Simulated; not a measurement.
# Simulated STM of Pd(311)

Wanted: filled- and empty-state images of Pd(311).

Program: an electronic-structure code. Level of theory: plane-wave DFT, PBE-D3(BJ), built-in PAW, in the first sound run; inputs show where later runs differ. Results are calculated unless marked as measured.

## (1) Set-up

The cell holds 8 atoms: 8 Pd. Cell: a = 2.751 Å, b = 4.764 Å, c = 25.210 Å, α = 90.0°, β = 90.0°, γ = 106.8°. Vacuum lies along c.

## (2) Relaxation

The structure is relaxed first, because levels and dipoles at a surface follow the positions of the outer atoms.

File input.yaml:

```yaml
crystal:
  lattice:
    - [2.75064538, 0.0, 0.0]
    - [-1.37532269, 4.56142933, 0.0]
    - [0.0, 0.0, 25.2101539129]
  atoms:
    - { symbol: Pd, position: [0.81818182, 0.63636364, 0.3371657321] }
    - { symbol: Pd, position: [0.09090909, 0.18181818, 0.3836898086] }
    - { symbol: Pd, position: [0.36363636, 0.72727273, 0.4302138852] }
    - { symbol: Pd, position: [0.63636364, 0.27272727, 0.4767379617] }
    - { symbol: Pd, position: [0.90909091, 0.81818182, 0.5232620383] }
    - { symbol: Pd, position: [0.18181818, 0.36363636, 0.5697861148] }
    - { symbol: Pd, position: [0.45454545, 0.90909091, 0.6163101914] }
    - { symbol: Pd, position: [0.72727273, 0.45454545, 0.6628342679] }
kpoints:
  mp_grid: { grid: [10, 6, 1] }
hamiltonian:
  xc: pbe
  dispersion: d3bj
scf:
  occupations: { method: fermi_dirac, width: 0.1 }
  convergence: { dr2_threshold: 1.0e-08 }
efield:
  axis: 3
  dipole_correction: true
  ramp_position: 0.97
  ramp_width: 0.06
relax:
  f_tol: 0.015
  max_steps: 90
  constraints: [{ sites: [0, 1] }]
output:
  write_potential: true
  write_density: true
  volumetric_format: npy
```

Run with:

```bash
dft run input.yaml --threads 4 --pin off --max-ram 6144MiB --backend cpu --events-out ev --progress --plain --runs-dir out
```

Numbers of over 12 decimals in the logs are rounded to 6 here.

The log of the run:

```text
Warning: crystal.symmetry: narrowed to the stabiliser of the k-point mesh — unitary ops 2 → 1; excluded 1 operation that carries a point of the 10×6×1 mesh (shift [0, 0, 0]) off the mesh (the run samples exactly the mesh kpoints.mp_grid names, as under crystal.symmetry.detect: false, and its converged state has the mesh's symmetry, not the crystal's; ε∞, the Born charges and the force constants of a linear response (`dielectric:` by the response, `phonons.method: dfpt`) are averaged over those of the crystal's operations that the state keeps within a tolerance, where `mesh_tensors`, `unaveraged_element` or `gamma_mean_max_change_ev_ang2` stands beside them; [rest of the remark cut]
Engine: dft, x86_64-unknown-linux-gnu
Pseudopotentials: kind: paw
Pseudopotential: Pd, paw, valence charge 18, recommended cutoff 420 eV (normal), Pd.paw
Functional definition: PBE
  parameter kappa = 0.804
  parameter beta = 0.066725
  exchange = pbe_x(kappa = kappa, mu = beta*pi^2/3)
  correlation = pbe_c(beta = beta)
Crystal: 8 atoms, lattice volume = 316.309 Å³
Basis set: ecut = 420 eV, 6171 PW (Γ), exchange–correlation on 40×64×360 points (8 copies of the dense FFT grid, shifted against one another)
Bands: 87, of which v1, the nominal top of the filled ones, is band 72 counted from 1 (71 counted from 0)
Symmetry: 1 space group operations
k-points: 32 of 60 (time reversal used)
Non-local potential: Pd, projectors of the file, l = 0: 2, l = 1: 2, l = 2: 2, l = 3: 1
PAW form: soft (Blöchl's): semilocal exchange-correlation on the pseudo side does not see the compensation charge
PAW one-centre angular grid: Pd, 590 points (default); XC on 64 Gauss nodes
Initial density: superposition of atomic densities (neutral atoms: chi_scale 0, normalization atom), corrected by the library's trained network
Initial wavefunctions: pseudopotential atomic-orbital guess
Functional: x = pbe(κ = 0.804, μ = 0.219515), c = pbe(β = 0.066725)
SCF iter   1: F=—  HF=-55784.572418 eV  |F-HF|=—  |Δ(HF+E_count)|=         —  Δρ=8.99e-3  dr2=1.94e0  ethr=1.77e-3  p=0.000 e·Å  D=2.62e-13 V/Å  ΔV_dip=-0.00 eV  dr2_dipole=1.69e-8  V_vac-E_F(+/−)=4.58/4.58 eV  ⟨swp⟩=7.7  Hψ=11864  notcnv=0  defer=84
efield: sawtooth ramp at fractional position 0.9700 (set: `efield.ramp_position`, or a place that a band, a saddle search or an elastic batch's reference lends), width 0.0600; the density the first Hamiltonian is built on has a dipole p = 0.000 e·Å; the dipole correction subtracts the counter field D = 2.62e-13 V/Å, which shifts the + side's vacuum level by -0.00 eV against the − side's; the planar-averaged density in the ramp window peaks in size at 1.2e-5 e/Å³
preconditioner: auto → LDOS  [metal: Δε(μ)=0.008 eV  Ē_g=6.898 eV  σ=0.100 eV  W_gap=0.02  n_scr=52 (ndim 8)  ℏωp=18.7 eV  f_vac=0.575  D(μ)=15.77/eV (n_scr^D=144)  β→1.0]
SCF iter   2: F=—  HF=-55784.541751 eV  |F-HF|=—  |Δ(HF+E_count)|=   3.07e-2  Δρ=5.65e-3  dr2=1.45e-1  ethr=1.35e-3  p=0.000 e·Å  D=2.61e-5 V/Å  ΔV_dip=-0.00 eV  dr2_dipole=1.66e-6  V_vac-E_F(+/−)=4.86/4.86 eV  ⟨swp⟩=2.6  Hψ=3505  notcnv=0  defer=135
SCF iter   3: F=—  HF=-55784.530752 eV  |F-HF|=—  |Δ(HF+E_count)|=   1.10e-2  Δρ=1.73e-3  dr2=8.39e-2  ethr=1.01e-4  p=-0.000 e·Å  D=-1.90e-5 V/Å  ΔV_dip=0.00 eV  dr2_dipole=1.02e-7  V_vac-E_F(+/−)=4.79/4.79 eV  ⟨swp⟩=2.0  Hψ=4247  notcnv=0  defer=135
SCF iter   4: F=—  HF=-55784.527838 eV  |F-HF|=—  |Δ(HF+E_count)|=   2.91e-3  Δρ=6.02e-4  dr2=1.31e-3  ethr=5.83e-5  p=0.000 e·Å  D=4.12e-7 V/Å  ΔV_dip=-0.00 eV  dr2_dipole=1.75e-9  V_vac-E_F(+/−)=4.84/4.84 eV  ⟨swp⟩=1.2  Hψ=2656  notcnv=0  defer=135
SCF iter   5: F=—  HF=-55784.528130 eV  |F-HF|=—  |Δ(HF+E_count)|=   2.92e-4  Δρ=1.95e-4  dr2=1.46e-4  ethr=9.11e-7  p=-0.000 e·Å  D=-1.52e-6 V/Å  ΔV_dip=0.00 eV  dr2_dipole=2.25e-8  V_vac-E_F(+/−)=4.84/4.84 eV  ⟨swp⟩=2.2  Hψ=4158  notcnv=0  defer=135
SCF iter   6: F=—  HF=-55784.528224 eV  |F-HF|=—  |Δ(HF+E_count)|=   9.45e-5  Δρ=8.33e-5  dr2=3.53e-5  ethr=1.02e-7  p=-0.000 e·Å  D=-1.15e-6 V/Å  ΔV_dip=0.00 eV  dr2_dipole=3.00e-9  V_vac-E_F(+/−)=4.84/4.84 eV  ⟨swp⟩=2.0  Hψ=4117  notcnv=0  defer=135
SCF iter   7: F=—  HF=-55784.528222 eV  |F-HF|=—  |Δ(HF+E_count)|=   1.73e-6  Δρ=4.23e-5  dr2=1.21e-5  ethr=2.45e-8  p=0.000 e·Å  D=7.88e-8 V/Å  ΔV_dip=-0.00 eV  dr2_dipole=1.16e-9  V_vac-E_F(+/−)=4.84/4.84 eV  ⟨swp⟩=2.0  Hψ=3894  notcnv=0  defer=135
SCF iter   8: F=—  HF=-55784.528222 eV  |F-HF|=—  |Δ(HF+E_count)|=   4.17e-7  Δρ=2.54e-5  dr2=3.00e-6  ethr=8.42e-9  p=0.000 e·Å  D=3.80e-7 V/Å  ΔV_dip=-0.00 eV  dr2_dipole=3.45e-11  V_vac-E_F(+/−)=4.84/4.84 eV  ⟨swp⟩=2.2  Hψ=4107  notcnv=0  defer=133
SCF iter   9: F=—  HF=-55784.528222 eV  |F-HF|=—  |Δ(HF+E_count)|=   5.94e-7  Δρ=9.08e-6  dr2=3.75e-7  ethr=2.08e-9  p=-0.000 e·Å  D=-1.75e-8 V/Å  ΔV_dip=0.00 eV  dr2_dipole=5.00e-11  V_vac-E_F(+/−)=4.84/4.84 eV  ⟨swp⟩=2.1  Hψ=3963  notcnv=0  defer=133
SCF iter  10: F=—  HF=-55784.528223 eV  |F-HF|=—  |Δ(HF+E_count)|=   3.06e-7  Δρ=2.91e-6  dr2=2.90e-8  ethr=2.60e-10  p=0.000 e·Å  D=8.90e-8 V/Å  ΔV_dip=-0.00 eV  dr2_dipole=4.43e-11  V_vac-E_F(+/−)=4.84/4.84 eV  ⟨swp⟩=2.1  Hψ=4021  notcnv=0  defer=133
SCF iter  11: F=—  HF=-55784.528223 eV  |F-HF|=—  |Δ(HF+E_count)|=   7.83e-8  Δρ=1.58e-6  dr2=1.10e-8  ethr=6.94e-12  p=0.000 e·Å  D=2.66e-8 V/Å  ΔV_dip=-0.00 eV  dr2_dipole=3.91e-11  V_vac-E_F(+/−)=4.84/4.84 eV  ⟨swp⟩=9.2  Hψ=18436  notcnv=0
SCF iter  12: F=-55784.528223 eV  HF=-55784.528223 eV  |F-HF|=1.12e-8  |Δ(HF+E_count)|=   4.29e-9  Δρ=6.92e-7  dr2=2.71e-9  ethr=6.94e-12  p=0.000 e·Å  D=1.68e-8 V/Å  ΔV_dip=-0.00 eV  dr2_dipole=3.94e-12  V_vac-E_F(+/−)=4.84/4.84 eV  ⟨swp⟩=8.2  Hψ=16375  notcnv=0
SCF 1 converged in 12 iterations: F = -55784.528223 eV  dr2 = 2.71e-9
  greatest PAW one-centre occupation: 0.999 electrons in one spin orbital (limit 2), on the Pd atom at site 0 (counted from 0), in its partial waves of l = 0
relax step   1: F+E_penalty+E_count = -55784.52822288 eV  Δ(F+E_penalty+E_count) = +0.000e0 eV  max|allowed force component| = 4.297e-1 eV/Å  Δτ_max = 0.0000 Å  (12 SCF iters, accepted)
Initial density: handed on by an earlier stage of this run
Initial wavefunctions: those handed on with the density
iter 1 solved again at ethr=3.59e-4 eV; its pass at ethr=3.10e-3 eV (dr2=5.17e-1 eV) is discarded
SCF iter   1: F=—  HF=-55784.577604 eV  |F-HF|=—  |Δ(HF+E_count)|=         —  Δρ=6.38e-3  dr2=4.32e-1  ethr=3.59e-4  p=0.000 e·Å  D=9.65e-7 V/Å  ΔV_dip=-0.00 eV  dr2_dipole=1.28e-1  V_vac-E_F(+/−)=4.83/4.83 eV  ⟨swp⟩=1.1  Hψ=9223  notcnv=0  defer=139
[...]
SCF iter  12: F=-55784.551657 eV  HF=-55784.551657 eV  |F-HF|=9.39e-9  |Δ(HF+E_count)|=   3.31e-8  Δρ=9.64e-7  dr2=6.04e-9  ethr=6.94e-12  p=-0.003 e·Å  D=-1.69e-3 V/Å  ΔV_dip=0.04 eV  dr2_dipole=5.50e-10  V_vac-E_F(+/−)=4.88/4.84 eV  ⟨swp⟩=7.5  Hψ=18079  notcnv=0
SCF 2 converged in 12 iterations: F = -55784.551657 eV  dr2 = 6.04e-9
relax step   2: F+E_penalty+E_count = -55784.55165730 eV  Δ(F+E_penalty+E_count) = -2.343e-2 eV  max|allowed force component| = 1.350e-1 eV/Å  Δτ_max = 0.1056 Å  (12 SCF iters, accepted)
SCF iter   1: F=—  HF=-55784.553856 eV  |F-HF|=—  |Δ(HF+E_count)|=         —  Δρ=1.10e-3  dr2=1.09e-2  ethr=9.94e-5  p=-0.003 e·Å  D=-1.69e-3 V/Å  ΔV_dip=0.04 eV  dr2_dipole=3.18e-3  V_vac-E_F(+/−)=4.88/4.84 eV  ⟨swp⟩=2.2  Hψ=5056  notcnv=0  defer=140
efield: sawtooth ramp at fractional position 0.9700 (set: `efield.ramp_position`, or a place that a band, a saddle search or an elastic batch's reference lends), width 0.0600; the density the first Hamiltonian is built on has a dipole p = -0.003 e·Å; the dipole correction subtracts the counter field D = -1.69e-3 V/Å, which shifts the + side's vacuum level by +0.04 eV against the − side's; the planar-averaged density in the ramp window peaks in size at 8.7e-6 e/Å³
preconditioner: auto → LDOS  [metal: Δε(μ)=0.015 eV  Ē_g=6.983 eV  σ=0.100 eV  W_gap=0.04  n_scr=52 (ndim 8)  ℏωp=18.7 eV  f_vac=0.574  D(μ)=16.01/eV (n_scr^D=148)  β→1.0]
SCF iter   2: F=—  HF=-55784.553605 eV  |F-HF|=—  |Δ(HF+E_count)|=   2.51e-4  Δρ=6.51e-4  dr2=2.12e-3  ethr=7.54e-6  p=-0.003 e·Å  D=-1.84e-3 V/Å  ΔV_dip=0.05 eV  dr2_dipole=9.76e-5  V_vac-E_F(+/−)=4.89/4.84 eV  ⟨swp⟩=2.0  Hψ=4677  notcnv=0  defer=139
SCF iter   3: F=—  HF=-55784.553189 eV  |F-HF|=—  |Δ(HF+E_count)|=   4.17e-4  Δρ=2.84e-4  dr2=1.14e-3  ethr=1.47e-6  p=-0.003 e·Å  D=-1.75e-3 V/Å  ΔV_dip=0.04 eV  dr2_dipole=1.86e-4  V_vac-E_F(+/−)=4.88/4.84 eV  ⟨swp⟩=2.7  Hψ=5070  notcnv=0  defer=139
SCF iter   4: F=—  HF=-55784.553068 eV  |F-HF|=—  |Δ(HF+E_count)|=   1.21e-4  Δρ=1.14e-4  dr2=2.26e-4  ethr=7.93e-7  p=-0.003 e·Å  D=-1.74e-3 V/Å  ΔV_dip=0.04 eV  dr2_dipole=5.11e-5  V_vac-E_F(+/−)=4.88/4.84 eV  ⟨swp⟩=1.9  Hψ=3670  notcnv=0  defer=139
SCF iter   5: F=—  HF=-55784.553059 eV  |F-HF|=—  |Δ(HF+E_count)|=   9.00e-6  Δρ=4.76e-5  dr2=3.40e-5  ethr=1.57e-7  p=-0.003 e·Å  D=-1.76e-3 V/Å  ΔV_dip=0.04 eV  dr2_dipole=4.25e-6  V_vac-E_F(+/−)=4.88/4.84 eV  ⟨swp⟩=1.8  Hψ=3119  notcnv=0  defer=139
SCF iter   6: F=—  HF=-55784.553046 eV  |F-HF|=—  |Δ(HF+E_count)|=   1.25e-5  Δρ=2.05e-5  dr2=2.96e-6  ethr=2.36e-8  p=-0.003 e·Å  D=-1.76e-3 V/Å  ΔV_dip=0.04 eV  dr2_dipole=8.46e-8  V_vac-E_F(+/−)=4.88/4.84 eV  ⟨swp⟩=1.9  Hψ=3678  notcnv=0  defer=139
SCF iter   7: F=—  HF=-55784.553036 eV  |F-HF|=—  |Δ(HF+E_count)|=   1.03e-5  Δρ=1.13e-5  dr2=1.05e-6  ethr=2.05e-9  p=-0.003 e·Å  D=-1.76e-3 V/Å  ΔV_dip=0.04 eV  dr2_dipole=1.03e-7  V_vac-E_F(+/−)=4.88/4.84 eV  ⟨swp⟩=1.8  Hψ=3552  notcnv=0  defer=139
SCF iter   8: F=—  HF=-55784.553036 eV  |F-HF|=—  |Δ(HF+E_count)|=   1.96e-7  Δρ=5.42e-6  dr2=1.79e-7  ethr=7.29e-10  p=-0.003 e·Å  D=-1.76e-3 V/Å  ΔV_dip=0.04 eV  dr2_dipole=3.71e-12  V_vac-E_F(+/−)=4.88/4.84 eV  ⟨swp⟩=1.4  Hψ=2897  notcnv=0  defer=139
SCF iter   9: F=—  HF=-55784.553036 eV  |F-HF|=—  |Δ(HF+E_count)|=   6.52e-8  Δρ=1.50e-6  dr2=1.96e-8  ethr=1.24e-10  p=-0.003 e·Å  D=-1.76e-3 V/Å  ΔV_dip=0.04 eV  dr2_dipole=6.11e-10  V_vac-E_F(+/−)=4.88/4.84 eV  ⟨swp⟩=1.8  Hψ=3342  notcnv=0  defer=139
SCF iter  10: F=-55784.553036 eV  HF=-55784.553036 eV  |F-HF|=5.60e-9  |Δ(HF+E_count)|=   1.56e-8  Δρ=7.06e-7  dr2=5.38e-9  ethr=6.94e-12  p=-0.003 e·Å  D=-1.76e-3 V/Å  ΔV_dip=0.04 eV  dr2_dipole=7.23e-11  V_vac-E_F(+/−)=4.88/4.84 eV  ⟨swp⟩=8.6  Hψ=16870  notcnv=0
SCF 3 converged in 10 iterations: F = -55784.553036 eV  dr2 = 5.38e-9
relax step   3: F+E_penalty+E_count = -55784.55303633 eV  Δ(F+E_penalty+E_count) = -1.379e-3 eV  max|allowed force component| = 1.316e-2 eV/Å  Δτ_max = 0.0165 Å  (10 SCF iters, accepted)
NSCF: frozen V_eff on 32 k-points
the band table was solved once a step of the walk had ended and its energy, with any forces and stress, was formed, with the checks that follow a solve (15154 applications of the Hamiltonian). They found nothing against the state; the energy, forces and stress were not computed again (output.eigenvalues in the input reference)
WARN: The input density's exchange-correlation potential varies sharply where the density is thin. Do not read a vacuum level from v_tot or v_xc, or from such a field of the output density. On a cell that repeats whose density bears no net charge and no dipole along the vacuum's axis use v_es (v_loc + v_h of the components); under efield.dipole_correction with no amplitude use v_es + v_field, which holds any external [...]
SCF converged after 10 iterations
Free energy (F): -55784.553036 eV
Harris-Foulkes:  -55784.553036 eV  (|F-HF|=5.60e-9)
Internal energy: -55784.043709 eV  (E = F + TS)
E sigma→0 (E₀):  -55784.298373 eV
Entropy (-TS):   -0.509327 eV (-63.666 meV/atom)
Fermi energy:    4.345173 eV
Dipole field:    D = -0.001764 V/Å  (p = -0.003084 e·Å, saw-weighted, corrected)
Work function:   Φ+ = 4.8829 eV   Φ− = 4.8384 eV
Levels:          The Fermi level and band energies are counted from a zero that moves with the ramp; work functions are not
--- Per-component energies (eV) ---
  E_band       = -3288.793030
  E_kinetic    = 4109.298948
  E_local      = -261490.767146  (includes V_loc(G=0)·N_el)
  E_nonlocal   = 1740.622124
  E_hartree    = 128339.428727
  E_xc         = -1345.665328
  E_vxc        = -1687.628935  (∫ρ·V_xc dr)
  E_paw        = -30004.251200  (= ΣΔE_a)
  E_vpaw       = -2639.161227  (= ΣTr[D̂ρ^β])
  E_aug_tail   = 0.001819  (compensation charges beyond the density's cutoff)
  E_efield     = 0.000003  (sawtooth field / dipole correction)
  E_vefield    = 0.004642  (∫n·V_field dr)
  E_ewald      = 102871.286727
  E_disp       = -3.998384  (pairwise vdW)
  E_smearing   = -0.509327  (= −TS)
  E_closure    = -0.000000  (closes the sum)
  Σ components = -55784.553036   (vs F -55784.553036, Δ=0.00e0)
--- Forces (eV/Å), atoms counted from 1 ---
  atom   1  Pd    -0.00166928     0.09456593     0.32594125
  atom   2  Pd     0.00125366    -0.09677651    -0.32746511
  atom   3  Pd     0.00026733     0.00036184     0.00015458
  atom   4  Pd     0.00024358    -0.00186400    -0.00368254
  atom   5  Pd    -0.00037547     0.00247178     0.01315794
  atom   6  Pd     0.00034028    -0.00193353     0.00178036
  atom   7  Pd    -0.00013924    -0.00266341    -0.00495407
  atom   8  Pd     0.00007825     0.00583405    -0.00489207
  max |Σ_I F_I| component: 4.03e-5 eV/Å
--- Band table (eV; the first three rows and the last of 32) ---
  k-point 0: bands = [... 68 lower, 3.8211, 3.9677, 3.9891, 4.1759, 4.2944, 4.2962, 4.3844, 4.7623, ... 11 higher]
  k-point 1: bands = [... 68 lower, 3.7215, 3.8224, 3.9787, 4.1865, 4.2902, 4.3728, 4.4000, 4.8106, ... 11 higher]
  k-point 2: bands = [... 68 lower, 3.7979, 3.9408, 4.0626, 4.1197, 4.1504, 4.2914, 4.3747, 4.5069, ... 11 higher]
  k-point 31: bands = [... 68 lower, 4.3147, 4.3902, 4.5681, 4.6408, 6.0816, 6.7857, 7.0595, 7.5301, ... 11 higher]
--- Relaxed structure (3 steps of the walk, 3 accepted, 0 SCFs on fresh bases) ---
  F+E_penalty+E_count = -55784.55303633 eV   max|allowed force component| = 1.316e-2 eV/Å
  atoms:
    - { symbol: Pd, position: [0.81818182, 0.63636364, 0.3371657321] }
    - { symbol: Pd, position: [0.09090909, 0.18181818, 0.3836898086] }
    - { symbol: Pd, position: [0.364507, 0.729113, 0.430527] }
    - { symbol: Pd, position: [0.637377, 0.274883, 0.477661] }
    - { symbol: Pd, position: [0.910580, 0.820322, 0.524322] }
    - { symbol: Pd, position: [0.183088, 0.365048, 0.570321] }
    - { symbol: Pd, position: [0.457946, 0.915350, 0.620071] }
    - { symbol: Pd, position: [0.727951, 0.454656, 0.662032] }
```

Wall time 51 s (4 threads of Intel Xeon Platinum 8488C (Sapphire Rapids), shared host); peak memory 1.3 GiB; 3.3 min of CPU time.

Relaxation path:

| step | energy less that of the first step (eV) | largest force component (eV/Å) |
| --- | --- | --- |
| 1 | 0.0000 | 0.4297 |
| 2 | -0.0234 | 0.1350 |
| 3 | -0.0248 | 0.0132 |

The atoms that moved most (Å):

| atom | dx | dy | dz | length |
| --- | --- | --- | --- | --- |
| Pd7 | 0.001 | 0.029 | 0.095 | 0.099 |
| Pd5 | 0.001 | 0.010 | 0.027 | 0.028 |
| Pd4 | 0.000 | 0.010 | 0.023 | 0.025 |
| Pd8 | 0.002 | 0.001 | -0.020 | 0.020 |
| Pd6 | 0.002 | 0.006 | 0.013 | 0.015 |
| Pd3 | 0.000 | 0.008 | 0.008 | 0.012 |

This step gave:

- energy at zero smearing: -55784.2984 eV
- work function, upper face: 4.883 eV
- work function, lower face: 4.838 eV
- dipole along the normal: -0.003084 e·Å
- step between the vacuum levels: 0.04448 eV

The relaxation took 3 steps and lowered the energy by 0.025 eV; the largest force on the free atoms ends at 0.013 eV/Å.

The work function of the upper face is 4.88 eV.

[end of part 1 of 3]

[Logs are printed without paths, hosts, clocks, repeated set-up lines and the standing remarks that a program may print on its own settings, such as how far it seeks lower states.]

[Hosts, paths, dates, database ids (printed as entryN), source tags and the programs' standing remarks are cut or masked in the printed files.]
